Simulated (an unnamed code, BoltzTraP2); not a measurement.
**Carriers in CsAgH2 (invented, alpha-NaFeO2 type)**

Wanted: the gap, valleys, effective masses and constant-relaxation-time transport of CsAgH2 (invented, alpha-NaFeO2 type).

Calculated with the unnamed code; DFT PBEsol, scalar-relativistic, plane waves, PAW.

### Step 1. Starting point

Symmetry: R-3m, No. 166, trigonal system. Conventional cell: a = 3.974 Å, b = 3.974 Å, c = 19.468 Å, α = 90.00°, β = 90.00°, γ = 120.00°. Cs has 6 H at 2.81 Å nearest. Nearest to Ag lie 6 H at 2.81 Å. Nearest to H lie 3 Cs at 2.81 Å and 3 Ag at 2.81 Å. Farther neighbours are not listed.

### Step 2. A first look on a coarse mesh

A coarse mesh with broad smearing shows cheaply whether there is a gap and how far the cell is from rest. The later settings follow from it.

input.yaml reads:

```yaml
crystal:
  lattice:
    - [1.98697, 1.147178, 6.489417]
    - [-1.98697, 1.147178, 6.489417]
    - [0.0, -2.294355, 6.489417]
  atoms:
    - { symbol: Cs, position: [1.0, 0.0, 0.0] }
    - { symbol: Ag, position: [0.5, 0.5, 0.5] }
    - { symbol: H, position: [0.25, 0.25, 0.25] }
    - { symbol: H, position: [0.75, 0.75, 0.75] }
kpoints:
  mp_grid: { grid: [6, 6, 6] }
hamiltonian:
  xc: pbesol
scf:
  occupations: { method: gaussian, width: 0.1 }
output:
  forces: true
  stress: true
  eigenvalues: true
```

On the command line:

```sh
dft run input.yaml --threads 2 --pin off --max-ram 5120MiB --backend cpu --events-out ev --progress --plain --runs-dir out
```

Numbers of over 12 decimals in the logs are rounded to 6 here.

What it wrote:

```text
basis.fft_grid_basis auto: the FFT boxes are laid along the combinations [[1, 0, -1], [0, 1, -1], [0, 0, 1]] of the cell's own vectors, 3.974, 3.974 and 6.883 Å long. The dense box has 27×27×48 points. Along the cell's own vectors, as sized, it would have 48×48×48, 3.16 times as many. Of the 12 symmetry operations that the crystal satisfies within crystal.symmetry.tolerance (time reversal apart; of a slab, those that [...]
Engine: dft, x86_64-unknown-linux-gnu
Pseudopotentials: kind: paw
Pseudopotential: Cs, paw, valence charge 9, recommended cutoff 420 eV (normal), Cs.paw
Pseudopotential: Ag, paw, valence charge 19, recommended cutoff 420 eV (normal), Ag.paw
Pseudopotential: H, paw, valence charge 1, recommended cutoff 420 eV (normal), H.paw
Functional definition: PBEsol
  exchange = pbesol_x
  correlation = pbesol_c
Crystal: 4 atoms, lattice volume = 88.752 Å³
Basis set: ecut = 420 eV, 1755 PW (Γ), FFT grids on a1−a3, a2−a3, a3, exchange–correlation on 54×54×96 points (8 copies of the dense FFT grid, shifted against one another)
Bands: 19, of which v1, the nominal top of the filled ones, is band 15 counted from 1 (14 counted from 0)
Symmetry: 12 space group operations
Space group: R-3m (ITA 166), of the structure as read, at distance tolerance 4.5e-5 Å
k-points: 32 of 216
Non-local potential: Cs, projectors of the file, l = 0: 3, l = 1: 2, l = 2: 2, l = 3: 2
Non-local potential: Ag, projectors of the file, l = 0: 3, l = 1: 2, l = 2: 2, l = 3: 1
Non-local potential: H, projectors of the file, l = 0: 2, l = 1: 1
PAW form: soft (Blöchl's): semilocal exchange-correlation on the pseudo side does not see the compensation charge
PAW frozen core: Cs, regenerated for the run's functional, and the local potential with it (the file was generated under x = pbe(κ = 0.804, μ = 0.219515), c = pbe(β = 0.066725))
PAW frozen core: Ag, regenerated for the run's functional, and the local potential with it (the file was generated under x = pbe(κ = 0.804, μ = 0.219515), c = pbe(β = 0.066725))
PAW one-centre angular grid: Cs, 194 points (default); XC on 64 Gauss nodes
PAW one-centre angular grid: Ag, 590 points (default); XC on 64 Gauss nodes
PAW one-centre angular grid: H, 110 points (default); XC on 64 Gauss nodes
Initial density: superposition of atomic densities (neutral atoms: chi_scale 0, normalization atom), corrected by the library's trained network
Initial wavefunctions: pseudopotential atomic-orbital guess
Functional: x = pbesol(κ = 0.804, μ = 0.123457), c = pbesol(β = 0.046)
SCF iter   1: F=—  HF=-13136.975336 eV  |F-HF|=—  |Δ(HF+E_count)|=         —  Δρ=7.26e-3  dr2=5.87e-2  ethr=1.77e-3  ⟨swp⟩=5.5  Hψ=2883  notcnv=0
preconditioner: auto → Resta (q_TF=auto, 2.277 Å⁻¹)  ε∞=5.9  [insulator: Δε(μ)=0.794 eV  Ē_g=7.954 eV  σ=0.100 eV  W_gap=1.00  n_scr=22 (ndim 8)  ℏωp=17.6 eV  f_vac=0.004  D(μ)=0.00/eV (n_scr^D=0)  ε∞_Penn≈5.9]
SCF iter   2: F=—  HF=-13136.962237 eV  |F-HF|=—  |Δ(HF+E_count)|=   1.31e-2  Δρ=2.67e-3  dr2=9.81e-3  ethr=1.96e-4  ⟨swp⟩=1.0  Hψ=864  notcnv=0
SCF iter   3: F=—  HF=-13136.960076 eV  |F-HF|=—  |Δ(HF+E_count)|=   2.16e-3  Δρ=4.78e-4  dr2=3.61e-4  ethr=3.27e-5  ⟨swp⟩=2.0  Hψ=671  notcnv=0
SCF iter   4: F=—  HF=-13136.960114 eV  |F-HF|=—  |Δ(HF+E_count)|=   3.79e-5  Δρ=2.52e-4  dr2=8.66e-5  ethr=1.20e-6  ⟨swp⟩=2.1  Hψ=897  notcnv=0
SCF iter   5: F=—  HF=-13136.960137 eV  |F-HF|=—  |Δ(HF+E_count)|=   2.33e-5  Δρ=6.65e-5  dr2=3.15e-6  ethr=2.89e-7  ⟨swp⟩=2.1  Hψ=896  notcnv=0
SCF iter   6: F=—  HF=-13136.960139 eV  |F-HF|=—  |Δ(HF+E_count)|=   1.23e-6  Δρ=1.71e-5  dr2=2.91e-7  ethr=1.05e-8  ⟨swp⟩=2.1  Hψ=1054  notcnv=0
SCF iter   7: F=-13136.960139 eV  HF=-13136.960139 eV  |F-HF|=8.30e-9  |Δ(HF+E_count)|=   1.15e-7  Δρ=3.42e-6  dr2=1.51e-8  ethr=3.33e-10  ⟨swp⟩=5.8  Hψ=2702  notcnv=0
SCF 1 converged in 7 iterations: F = -13136.960139 eV  dr2 = 1.51e-8
  greatest PAW one-centre occupation: 1.001 electrons in one spin orbital (limit 2), on the Ag atom at site 1 (counted from 0), in its partial waves of l = 0
SCF converged after 7 iterations
Free energy (F): -13136.960139 eV
Harris-Foulkes:  -13136.960139 eV  (|F-HF|=8.30e-9)
Internal energy: -13136.960139 eV  (E = F + TS)
E sigma→0 (E₀):  -13136.960139 eV
Fermi energy:    5.486904 eV
--- Per-component energies (eV) ---
  E_band       = -476.648005
  E_kinetic    = 693.655242
  E_local      = -4036.060024  (includes V_loc(G=0)·N_el)
  E_nonlocal   = 120.015242
  E_hartree    = 1781.386130
  E_xc         = -369.834335
  E_vxc        = -377.855125  (∫ρ·V_xc dr)
  E_paw        = -8822.229180  (= ΣΔE_a)
  E_vpaw       = -439.169446  (= ΣTr[D̂ρ^β])
  E_aug_tail   = -0.001748  (compensation charges beyond the density's cutoff)
  E_ewald      = -2504.358365
  E_core_change = 0.466899  (= ΣΔE_core)
  E_smearing   = -0.000000  (= −TS)
  E_closure    = -0.000000  (closes the sum)
  Σ components = -13136.960139   (vs F -13136.960139, Δ=0.00e0)
--- Forces (eV/Å), atoms counted from 1 ---
  atom   1  Cs     0.00000000    -0.00000000    -0.00000000
  atom   2  Ag    -0.00000000     0.00000000     0.00000000
  atom   3  H      0.00000000    -0.00000003    -1.02877220
  atom   4  H      0.00000000     0.00000003     1.02877220
  max |Σ_I F_I| component: 2.22e-16 eV/Å
--- Stress (GPa, compression-positive) ---
       -3.147606       0.000000       0.000000
        0.000000      -3.147606       0.000000
        0.000000       0.000000      -1.479311
  P = ⅓ Tr σ = -2.5915 GPa (-25.915 kbar)
--- Band table (eV; the first three rows and the last of 32) ---
  k-point 0: bands = [... 11 lower, 2.1898, 2.2680, 2.2680, 4.6076, 6.6105, 10.6584, 10.6830, 10.6830]
  k-point 1: bands = [... 11 lower, 2.2081, 2.2500, 2.2681, 4.5066, 6.9947, 9.3370, 10.1502, 11.3241]
  k-point 2: bands = [... 11 lower, 2.2439, 2.4004, 2.8110, 4.5187, 6.9835, 8.0361, 9.3004, 11.0538]
  k-point 31: bands = [... 11 lower, 2.2749, 2.2749, 2.7010, 2.9794, 8.0214, 8.6322, 10.5521, 10.5521]
```

Elapsed: 1.2 s, on 2 threads of Intel Xeon Platinum 8488C (Sapphire Rapids), shared host; peak memory 0.43 GiB.

In the SCF lines HF is the Harris–Foulkes energy and dr2 the Hartree energy of the density residual, in eV; the loop may stop once dr2 is under the threshold and the program's other checks hold. Hψ counts applications of the Hamiltonian.

This step gave:

```yaml
free_energy: -13136.9601 eV
pressure: -2.592 GPa
energy_per_atom: -3284.2400 eV
volume_per_atom: 22.19 Å³
vbm_k: 0, 0, -0.5
cbm_k: 0, -0.5, -0.5
gap_on_the_ground_state_mesh: 0.8557 eV
direct_gap_on_the_ground_state_mesh: 1.443 eV
```

Force by atom:

| atom | x (eV/Å) | y (eV/Å) | z (eV/Å) | size |
| --- | --- | --- | --- | --- |
| Cs1 | 0.00 | 0.00 | 0.00 | 0.00 |
| Ag2 | 0.00 | 0.00 | 0.00 | 0.00 |
| H3 | 0.00 | 0.00 | -1.03 | 1.03 |
| H4 | 0.00 | 0.00 | 1.03 | 1.03 |

The cell starts stretched (-2.6 GPa), and the mesh shows a gap of 0.86 eV.

### Step 3. Rough relaxation

The start is far from rest, so a rough relaxation on the coarse mesh comes first.

input.yaml, as its differences from that of step 2:

```diff
@@ -20 +20,6 @@
   eigenvalues: true
+relax:
+  adjacent_minimum: "off"
+  f_tol: 0.05
+  max_steps: 80
+  cell: { stress_tol: 0.5 }
```

What it wrote:

```text
[...]
Crystal: 4 atoms, lattice volume = 88.752 Å³
Basis set: ecut = 420 eV, 1755 PW (Γ), FFT grids on a1−a3, a2−a3, a3, exchange–correlation on 54×54×96 points (8 copies of the dense FFT grid, shifted against one another)
Bands: 19, of which v1, the nominal top of the filled ones, is band 15 counted from 1 (14 counted from 0)
Symmetry: 12 space group operations
[...]
k-points: 32 of 216
[...]
SCF iter   1: F=—  HF=-13136.975336 eV  |F-HF|=—  |Δ(HF+E_count)|=         —  Δρ=7.26e-3  dr2=5.87e-2  ethr=1.77e-3  ⟨swp⟩=5.5  Hψ=2883  notcnv=0
[...]
SCF iter   7: F=-13136.960139 eV  HF=-13136.960139 eV  |F-HF|=8.30e-9  |Δ(HF+E_count)|=   1.15e-7  Δρ=3.42e-6  dr2=1.51e-8  ethr=3.33e-10  ⟨swp⟩=5.8  Hψ=2702  notcnv=0
SCF 1 converged in 7 iterations: F = -13136.960139 eV  dr2 = 1.51e-8
[...]
relax step   1: F+E_penalty+E_count = -13136.96013869 eV  Δ(F+E_penalty+E_count) = +0.000e0 eV  max|allowed force component| = 1.029e0 eV/Å  Δτ_max = 0.0000 Å  P = -2.592 GPa  Ω = 88.752 Å³  (7 SCF iters, dr2 threshold 1.00e-7 eV, accepted)
Crystal: 4 atoms, lattice volume = 85.500 Å³
Basis set: ecut = 420 eV, 1701 PW (Γ), FFT grids on a1−a3, a2−a3, a3, exchange–correlation on 54×54×96 points (8 copies of the dense FFT grid, shifted against one another)
[...]
iter 1 solved again at ethr=1.67e-4 eV; its pass at ethr=3.10e-3 eV (dr2=5.01e-2 eV) is discarded
[...]
SCF iter   6: F=-13137.382523 eV  HF=-13137.382523 eV  |F-HF|=1.30e-7  |Δ(HF+E_count)|=   1.09e-6  Δρ=1.72e-5  dr2=2.53e-7  ethr=1.33e-9  ⟨swp⟩=4.7  Hψ=3321  notcnv=0
SCF 2 converged in 6 iterations: F = -13137.382523 eV  dr2 = 2.53e-7
relax step   2: F+E_penalty+E_count = -13137.38252321 eV  Δ(F+E_penalty+E_count) = -4.224e-1 eV  max|allowed force component| = 7.841e-1 eV/Å  Δτ_max = 0.1950 Å  P = -3.370 GPa  Ω = 85.500 Å³  energy of the carried Pulay correction = +9.129e-4 eV  (6 SCF iters, dr2 threshold 4.00e-7 eV, accepted)
Crystal: 4 atoms, lattice volume = 78.890 Å³
Basis set: ecut = 420 eV, 1539 PW (Γ), FFT grids on a1−a3, a2−a3, a3, exchange–correlation on 54×54×96 points (8 copies of the dense FFT grid, shifted against one another)
[...]
SCF iter   6: F=-13137.801888 eV  HF=-13137.801888 eV  |F-HF|=5.42e-8  |Δ(HF+E_count)|=   6.27e-7  Δρ=1.23e-5  dr2=8.77e-8  ethr=1.33e-9  ⟨swp⟩=6.4  Hψ=2810  notcnv=0
SCF 3 converged in 6 iterations: F = -13137.801888 eV  dr2 = 8.77e-8
relax step   3: F+E_penalty+E_count = -13137.80188763 eV  Δ(F+E_penalty+E_count) = -4.194e-1 eV  max|allowed force component| = 5.321e-1 eV/Å  Δτ_max = 0.1950 Å  P = -3.437 GPa  Ω = 78.890 Å³  energy of the carried Pulay correction = +2.878e-3 eV  (6 SCF iters, dr2 threshold 4.00e-7 eV, accepted)
[...]
relax step   4: F+E_penalty+E_count = -13138.13100315 eV  Δ(F+E_penalty+E_count) = -3.291e-1 eV  max|allowed force component| = 1.831e-1 eV/Å  Δτ_max = 0.1946 Å  P = -1.873 GPa  Ω = 69.995 Å³  energy of the carried Pulay correction = +5.781e-3 eV  (6 SCF iters, dr2 threshold 4.00e-7 eV, accepted)
[...]
relax step   5: F+E_penalty+E_count = -13138.15208684 eV  Δ(F+E_penalty+E_count) = -2.108e-2 eV  max|allowed force component| = 2.053e-1 eV/Å  Δτ_max = 0.1315 Å  P = +1.881 GPa  Ω = 62.582 Å³  energy of the carried Pulay correction = +8.463e-3 eV  (7 SCF iters, dr2 threshold 4.00e-7 eV, accepted)
[...]
relax step   6: F+E_penalty+E_count = -13138.18224245 eV  Δ(F+E_penalty+E_count) = -3.016e-2 eV  max|allowed force component| = 3.298e-3 eV/Å  Δτ_max = 0.0746 Å  P = -0.247 GPa  Ω = 65.771 Å³  energy of the carried Pulay correction = +7.278e-3 eV  (7 SCF iters, dr2 threshold 4.00e-7 eV, accepted)
[...]
relax step   7: F+E_penalty+E_count = -13138.18398041 eV  Δ(F+E_penalty+E_count) = -1.738e-3 eV  max|allowed force component| = 3.964e-3 eV/Å  Δτ_max = 0.0025 Å  P = +0.012 GPa  Ω = 65.416 Å³  energy of the carried Pulay correction = +7.408e-3 eV  (5 SCF iters, dr2 threshold 4.00e-7 eV, accepted)
Basis set: ecut = 420 eV, 1257 PW (Γ), FFT grids on a1−a3, a2−a3, a3, exchange–correlation on 48×48×90 points (8 copies of the dense FFT grid, shifted against one another)
[...]
SCF iter   5: F=-13138.180395 eV  HF=-13138.180395 eV  |F-HF|=5.74e-9  |Δ(HF+E_count)|=   1.37e-8  Δρ=4.89e-6  dr2=3.31e-9  ethr=1.33e-11  ⟨swp⟩=3.5  Hψ=2517  notcnv=0
SCF 8 converged in 5 iterations: F = -13138.180395 eV  dr2 = 3.31e-9
relax step   8: F+E_penalty+E_count = -13138.18039539 eV  Δ(F+E_penalty+E_count) = +3.585e-3 eV  max|allowed force component| = 3.649e-3 eV/Å  Δτ_max = 0.0000 Å  P = -0.029 GPa  Ω = 65.416 Å³  stress off target by 6.73e-2 GPa  SCF on the basis re-selected at this cell (its energy is not comparable with the rows above)  (5 SCF iters)
basis re-selected at this cell: Δ(F+E_penalty+E_count) = +3.585e-3 eV, ΔP = -0.041 GPa vs the last step (what re-selecting the basis moved, of the pressure what is left beyond the Pulay correction that the steps carried, after the strain that the cell walked since its last selection, with what the two solves' SCF thresholds leave and, on support functions, any second-order correction that the steps lacked; it is no measure of the basis error at this ecutwfc). The dense FFT grid was sized anew with the basis: this SCF ran on 24×24×45 points, the steps before it on 27×27×48, so part of this shift can come from that change (see relax.cell in the input reference). [rest of the remark cut]
SCF converged after 5 iterations
Free energy (F): -13138.180395 eV
[...]
Internal energy: -13138.180068 eV  (E = F + TS)
E sigma→0 (E₀):  -13138.180232 eV
Entropy (-TS):   -0.000328 eV (-0.082 meV/atom)
Fermi energy:    9.793519 eV
[...]
--- Forces (eV/Å), atoms counted from 1 ---
  atom   1  Cs     0.00000000     0.00000000     0.00000000
  atom   2  Ag     0.00000000     0.00000000    -0.00000000
  atom   3  H     -0.00000000    -0.00000000    -0.00364901
  atom   4  H      0.00000000     0.00000000     0.00364901
  max |Σ_I F_I| component: 8.67e-19 eV/Å
--- Stress (GPa, compression-positive) ---
       -0.010024      -0.000000      -0.000000
       -0.000000      -0.010024      -0.000000
       -0.000000      -0.000000      -0.067349
  P = ⅓ Tr σ = -0.0291 GPa (-0.291 kbar)
--- Band table (eV; the first three rows and the last of 32) ---
  k-point 0: bands = [... 11 lower, 5.8292, 6.1518, 6.1518, 8.0143, 11.0879, 14.1308, 14.1308, 16.0397]
  k-point 1: bands = [... 11 lower, 5.9772, 5.9855, 6.1332, 8.4795, 11.8060, 13.2932, 15.0850, 15.1355]
  k-point 2: bands = [... 11 lower, 6.0090, 6.0628, 6.3565, 8.8635, 10.6111, 12.9006, 13.2749, 15.6415]
  k-point 31: bands = [... 11 lower, 6.1272, 6.1625, 6.1625, 6.4572, 11.3171, 14.0495, 14.0495, 15.6105]
--- Relaxed structure (7 steps of the walk, 7 accepted, 1 SCFs on fresh bases) ---
  F+E_penalty+E_count = -13138.18039539 eV   max|allowed force component| = 3.649e-3 eV/Å   (the final SCF, on the basis selected at the relaxed cell)
  cell:  # Å, volume = 65.4164 Å³
    - [1.730760, 0.999255, 6.304091]
    - [-1.730760, 0.999255, 6.304091]
    - [0, -1.998509, 6.304091]
  atoms:
    - { symbol: Cs, position: [1.000000, -5.551115123125783e-17, 0.0] }
    - { symbol: Ag, position: [0.500000, 0.500000, 0.500000] }
    - { symbol: H, position: [0.216921, 0.216921, 0.216921] }
    - { symbol: H, position: [0.783079, 0.783079, 0.783079] }
```

Run time: 9.6 s. Hardware: 2 threads; peak memory 0.47 GiB; 18 s of CPU time.

Relaxation path:

| step | energy less that of the first step (eV) | largest force component (eV/Å) | pressure (GPa) | volume (Å³) |
| --- | --- | --- | --- | --- |
| 1 | 0.0000 | 1.0288 | -2.59 | 88.75 |
| 2 | -0.4224 | 0.7841 | -3.37 | 85.50 |
| 3 | -0.8417 | 0.5321 | -3.44 | 78.89 |
| 4 | -1.1709 | 0.1831 | -1.87 | 70.00 |
| 5 | -1.1919 | 0.2053 | 1.88 | 62.58 |
| 6 | -1.2221 | 0.0033 | -0.25 | 65.77 |
| 7 | -1.2238 | 0.0040 | 0.01 | 65.42 |
| 8* | -1.2203 | 0.0036 | -0.03 | 65.42 |

Relaxation steps marked * repeat the geometry before them on a plane-wave basis chosen anew for their cell, so energy and pressure can jump there.

The run keeps the 12 symmetry operations that it works with, so distortions that break them were not tested.

| cell as run | before | after | change |
| --- | --- | --- | --- |
| a (Å) | 6.883 | 6.613 | -3.9 % |
| b (Å) | 6.883 | 6.613 | -3.9 % |
| c (Å) | 6.883 | 6.613 | -3.9 % |
| α (°) | 33.56 | 30.34 | -9.6 % |
| β (°) | 33.56 | 30.34 | -9.6 % |
| γ (°) | 33.56 | 30.34 | -9.6 % |
| volume (Å³/atom) | 22.19 | 16.35 | -26.3 % |

The atoms that moved most (Å, as changes of fractional coordinates times the final cell):

| atom | dx | dy | dz | length |
| --- | --- | --- | --- | --- |
| H3 | 0.000 | 0.000 | -0.626 | 0.626 |
| H4 | 0.000 | 0.000 | 0.626 | 0.626 |

Final coordinates:

```xyz
4
Lattice="1.7308 0.9993 6.3041 -1.7308 0.9993 6.3041 0.0000 -1.9985 6.3041" Properties=species:S:1:pos:R:3 pbc="T T T"
Cs    1.7308    0.9993    6.3041
Ag    0.0000    0.0000    9.4561
H     0.0000    0.0000    4.1025
H     0.0000    0.0000   14.8098
```

Numbers from this step:

```
free energy                         : -13138.1804 eV
energy at zero smearing             : -13138.1802 eV
pressure                            : -0.02913 GPa
energy per atom                     : -3284.5451 eV
volume per atom                     : 16.35 Å³
VBM k                               : 0.1667, 0.3333, -0.3333
CBM k                               : 0, 0, -0.5
gap on the ground-state mesh        : 0.3245 eV
direct gap on the ground-state mesh : 0.5123 eV
```

The relaxation ends with a largest force component of 0.0036 eV/Å and a pressure of -0.03 GPa.

(Part 1 of 4 ends here.)

[Launcher and loader lines and one remark on files are left out of these logs.]

[Logs are printed without paths, hosts, clocks, repeated set-up lines and the standing remarks that a program may print on its own settings, such as how far it seeks lower states.]

[Hosts, paths, dates, database ids (printed as entryN), source tags and the programs' standing remarks are cut or masked in the printed files.]
